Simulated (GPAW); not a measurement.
# Non-linear current at 0.5 V through an aluminium chain with one silicon atom in line

A single foreign atom in a metallic wire scatters electrons differently at different energies, so the current need not follow Ohm's law once the bias reaches a good fraction of a volt. For an aluminium chain with one silicon atom in line, the question is how far the current at 0.5 V departs from a straight line, and what differential conductance a small added signal would meet there. The curvature of the transmission at the Fermi level should tell. The first attempt below contains an error, which a check exposes and which is then put right.

## From the transmission to the current

For coherent, elastic transport, Landauer's formula with the transmission $T(E)$ per spin is

$$I=\frac{2e}{h}\int T(E)\,[f_L(E)-f_R(E)]\,dE .$$

Energies are counted from the Fermi level. The bias is split evenly, so the chemical potentials lie at $+w$ and $-w$. Since $f(-x)=1-f(x)$, the difference $f_L-f_R=f(E-w)-f(E+w)$ is even in $E$, and the odd part of $T(E)$ carries no net current.

The transmission is taken as fixed at its zero-bias form and expanded to fourth order:

$$T(E)\to T(0)+\tfrac12T''E^2+\tfrac1{24}T''''E^4 .$$

The moments follow from writing the window as a sum of thermally broadened steps,

$$f_L-f_R=\int_{-w}^{w}\left[-f'(E-\mu)\right]d\mu .$$

Its area is the difference of the chemical potentials, $eV$. For the second moment, integration by parts gives

$$\int x^2[-f'(x)]\,dx=4\int_0^\infty\frac{x\,dx}{e^{x/k_B\Theta}+1}=\frac{\pi^2}{3}(k_B\Theta)^2 .$$

The mean of $E^2$ over the window is therefore

$$\langle E^2\rangle=\frac1{2w}\int_{-w}^{w}\left[\mu^2+\frac{\pi^2}{3}(k_B\Theta)^2\right]d\mu=\frac{w^2}{3}+\frac{\pi^2}{3}(k_B\Theta)^2 .$$

In the fourth-order term the thermal broadening is neglected, so $\langle E^4\rangle=w^4/5$. With $G_0=2e^2/h$,

$$I=G_0V\left\{T(0)+T''\left[\frac{w^2}{6}+\frac{\pi^2}{6}(k_B\Theta)^2\right]+\frac{T''''w^4}{120}\right\}.$$

## Curvature from five energies

| quantity | symbol | value | unit | origin |
| --- | --- | --- | --- | --- |
| transmission per spin at −0.250 eV from the Fermi level | $T_0$ | 1.048 | – | computed [1] |
| transmission per spin at −0.125 eV from the Fermi level | $T_1$ | 1.386 | – | computed [1] |
| transmission per spin at −0.000 eV from the Fermi level | $T_2$ | 1.499 | – | computed [1] |
| transmission per spin at +0.125 eV from the Fermi level | $T_3$ | 1.481 | – | computed [1] |
| transmission per spin at +0.250 eV from the Fermi level | $T_4$ | 1.426 | – | computed [1] |
| spacing of these energies | $\delta$ | 0.1250 | eV | computed [1] |
| bias, split evenly | $V$ | 0.5 | V | chosen condition |
| temperature | $\Theta$ | 300 | K | set in the calculation |
| level of the transmission function | $\text{level}$ | PBE, dzp atomic-orbital basis | – | computed [1] |

[1] Computed: GPAW 26.7.0, PAW setups; Landauer transmission from Green's functions with principal layers (ASE), zero bias.

Constants: $G_0$ = 7.7481×10⁻⁵ S; $k_B$ = 8.6173×10⁻⁵ eV/K.

Here $T(0)=T_2$. Adding the Taylor series on the two sides gives

$$T_1+T_3=2T_2+T''\delta^2+\tfrac1{12}T''''\delta^4,$$

$$T_0+T_4=2T_2+4T''\delta^2+\tfrac43T''''\delta^4 .$$

The sums are 2.867 and 2.474. Eliminating the fourth derivative,

$$T''=\frac{16\times2.867-2.474-30\times1.499}{12\times(0.1250\ \text{eV})^2}=-8.38\ \text{eV}^{-2}.$$

Eliminating the second derivative instead,

$$T''''=\frac{2.474-4\times2.867+6\times1.499}{(0.1250\ \text{eV})^4}=0\ \text{eV}^{-4}.$$

This zero holds to the figures of the table. Rounding could hide some tens of eV$^{-4}$, which would move the current by less than 0.1 %.

## First attempt at the current

The linear term is

$$I_1=G_0T_2V=7.7481\times10^{-5}\ \text{S}\times1.499\times0.5\ \text{V}=58.07\ \text{µA}.$$

At 300 K, $k_B\Theta=0.02585$ eV, and the thermal part of the bracket is $\frac{\pi^2}{6}(k_B\Theta)^2=0.001099$ eV². A bias of 0.5 V opens the window to 0.5 eV on either side of the Fermi level, so $w=eV$, and the relative correction is

$$q_3=\frac{-8.38\times(0.5^2/6+0.001099)}{1.499}=-0.239 .$$

The current becomes

$$I_3=58.07\ \text{µA}\times(1-0.239)=44.19\ \text{µA}.$$

## The differential conductance objects

At low temperature the window has sharp edges, and each lead moves by half the bias:

$$I=\frac{2e}{h}\int_{-eV/2}^{eV/2}T(E)\,dE,\qquad \frac{dI}{dV}=\frac{G_0}{2}\left[T\!\left(\tfrac{eV}{2}\right)+T\!\left(-\tfrac{eV}{2}\right)\right].$$

Inserting the expansion and dividing by the linear conductance $G=G_0T_2$,

$$\frac{dI/dV}{G}=1+\frac{T''(eV)^2}{8T_2}+\frac{T''''(eV)^4}{384T_2}=1-\frac{8.38\times0.5^2}{8\times1.499}+0=0.825 .$$

The current is the integral of $dI/dV$ over the bias. As the bias rises from zero, the differential conductance falls steadily from $G$ to $0.825\,G$, so the ratio $I/I_1$ must lie between 0.825 and 1. The first attempt gives 0.761. Thermal broadening, worth less than one percent, cannot bridge that gap.

The fault is the half-width of the window. Each chemical potential moves by $eV/2$, so $w=eV/2$; the area $eV$ used in the linear term already required this. With $w=eV$, the derivative of the current would sample the transmission at $\pm eV$, at energies that carry no current.

The bias part of the bracket is thus $(eV)^2/24$, and

$$q_3=\frac{-8.38\times(0.5^2/24+0.001099)}{1.499}=-0.0644,$$

$$I_3=58.07\ \text{µA}\times(1-0.0644)=54.33\ \text{µA}.$$

The next term, with $w^4/120=(eV)^4/1920$, is

$$q_5=\frac{0\times0.5^4}{1920\times1.499}=0,$$

so the fifth-order current $I_5$ is also 54.33 µA.

| step | symbol | value | unit |
| --- | --- | --- | --- |
| second derivative, five points | $T''$ | −8.38 | 1/eV² |
| fourth derivative | $T''''$ | 0 | 1/eV⁴ |
| linear term | $I_1$ | 58.07 | µA |
| relative size of the cubic term | $q_3$ | −0.0644 | – |
| relative size of the fifth-order term | $q_5$ | 0 | – |
| current to third order | $I_3$ | 54.33 | µA |
| current to fifth order | $I_5$ | 54.33 | µA |
| differential over linear conductance at this bias, to fourth order and at low temperature | $(dI/dV)/G$ | 0.825 | – |

## Against the full integral

The reference is a computed current: the integral of the whole zero-bias transmission, from the same PBE calculation, over the Fermi window.

| quantity | this estimate | held against | unit | estimate less reference |
| --- | --- | --- | --- | --- |
| current, linear term | 58.07 | 54.30 (a) | µA | +3.8 (+6.9 %) |
| current, third order | 54.33 | 54.30 (a) | µA | +0.030 (+0.1 %) |
| current, fifth order | 54.33 | 54.30 (a) | µA | +0.030 (+0.1 %) |

(a) Full calculation, as in [1].

The linear term alone is 6.9 % too high because it ignores the fall of the transmission away from the Fermi level. With the curvature included, estimate and reference agree within the rounding of the inputs. The five energies span the window from edge to edge and belong to the very function that is integrated, so the agreement confirms the expansion, not the current of a real junction.

## What the agreement says about the chain

At 0.5 V the current lies 6.4 % below the linear term. About a tenth of this reduction is thermal and would be present at vanishing bias too; the non-linearity proper is close to 6 %. The differential conductance has dropped further, to 0.825 of its linear value, or about $1.2\,G_0$, because it samples the edges of the window while the current averages over all of it.

A transmission of 1.499 per spin needs at least two channels, so the silicon atom does not reduce the chain to a single conducting path. The even part of the transmission follows a parabola across the window, and the full integral leaves no room for a narrow resonance with appreciable net weight between the five energies.

The transmission itself is lopsided: it falls steeply below the Fermi level and only gently above. The even split of the bias, natural for equal leads, hides this slope. An uneven split would shift the centre of the window and let the slope contribute a current of the same sign for both directions of bias, which is rectification.

The lopsidedness also makes the absolute current sensitive to the position of the Fermi level. Moved up by 0.125 eV, it would meet a transmission of 1.481, hardly changed; moved down by as much, it would meet only 1.386. A real bias would also reshape the transmission, particularly here, where monatomic leads screen poorly and have narrow bands, and electrons with this much energy can excite vibrations. The 6 % is therefore the non-linearity of the rigid, elastic model; for a real contact it is a first estimate.

Measured cost of this study's runs, whether or not they are used above (GPAW, PBE, LCAO, Al14Si, 15 atoms, k-mesh 1×1×2, basis dzp), all on 1 thread of Arm Neoverse V1, shared host:

| run | transverse mesh | wall time |
| --- | --- | --- |
| relaxation | – | 2.8 min |
| transmission | 1×1 | 69 s |
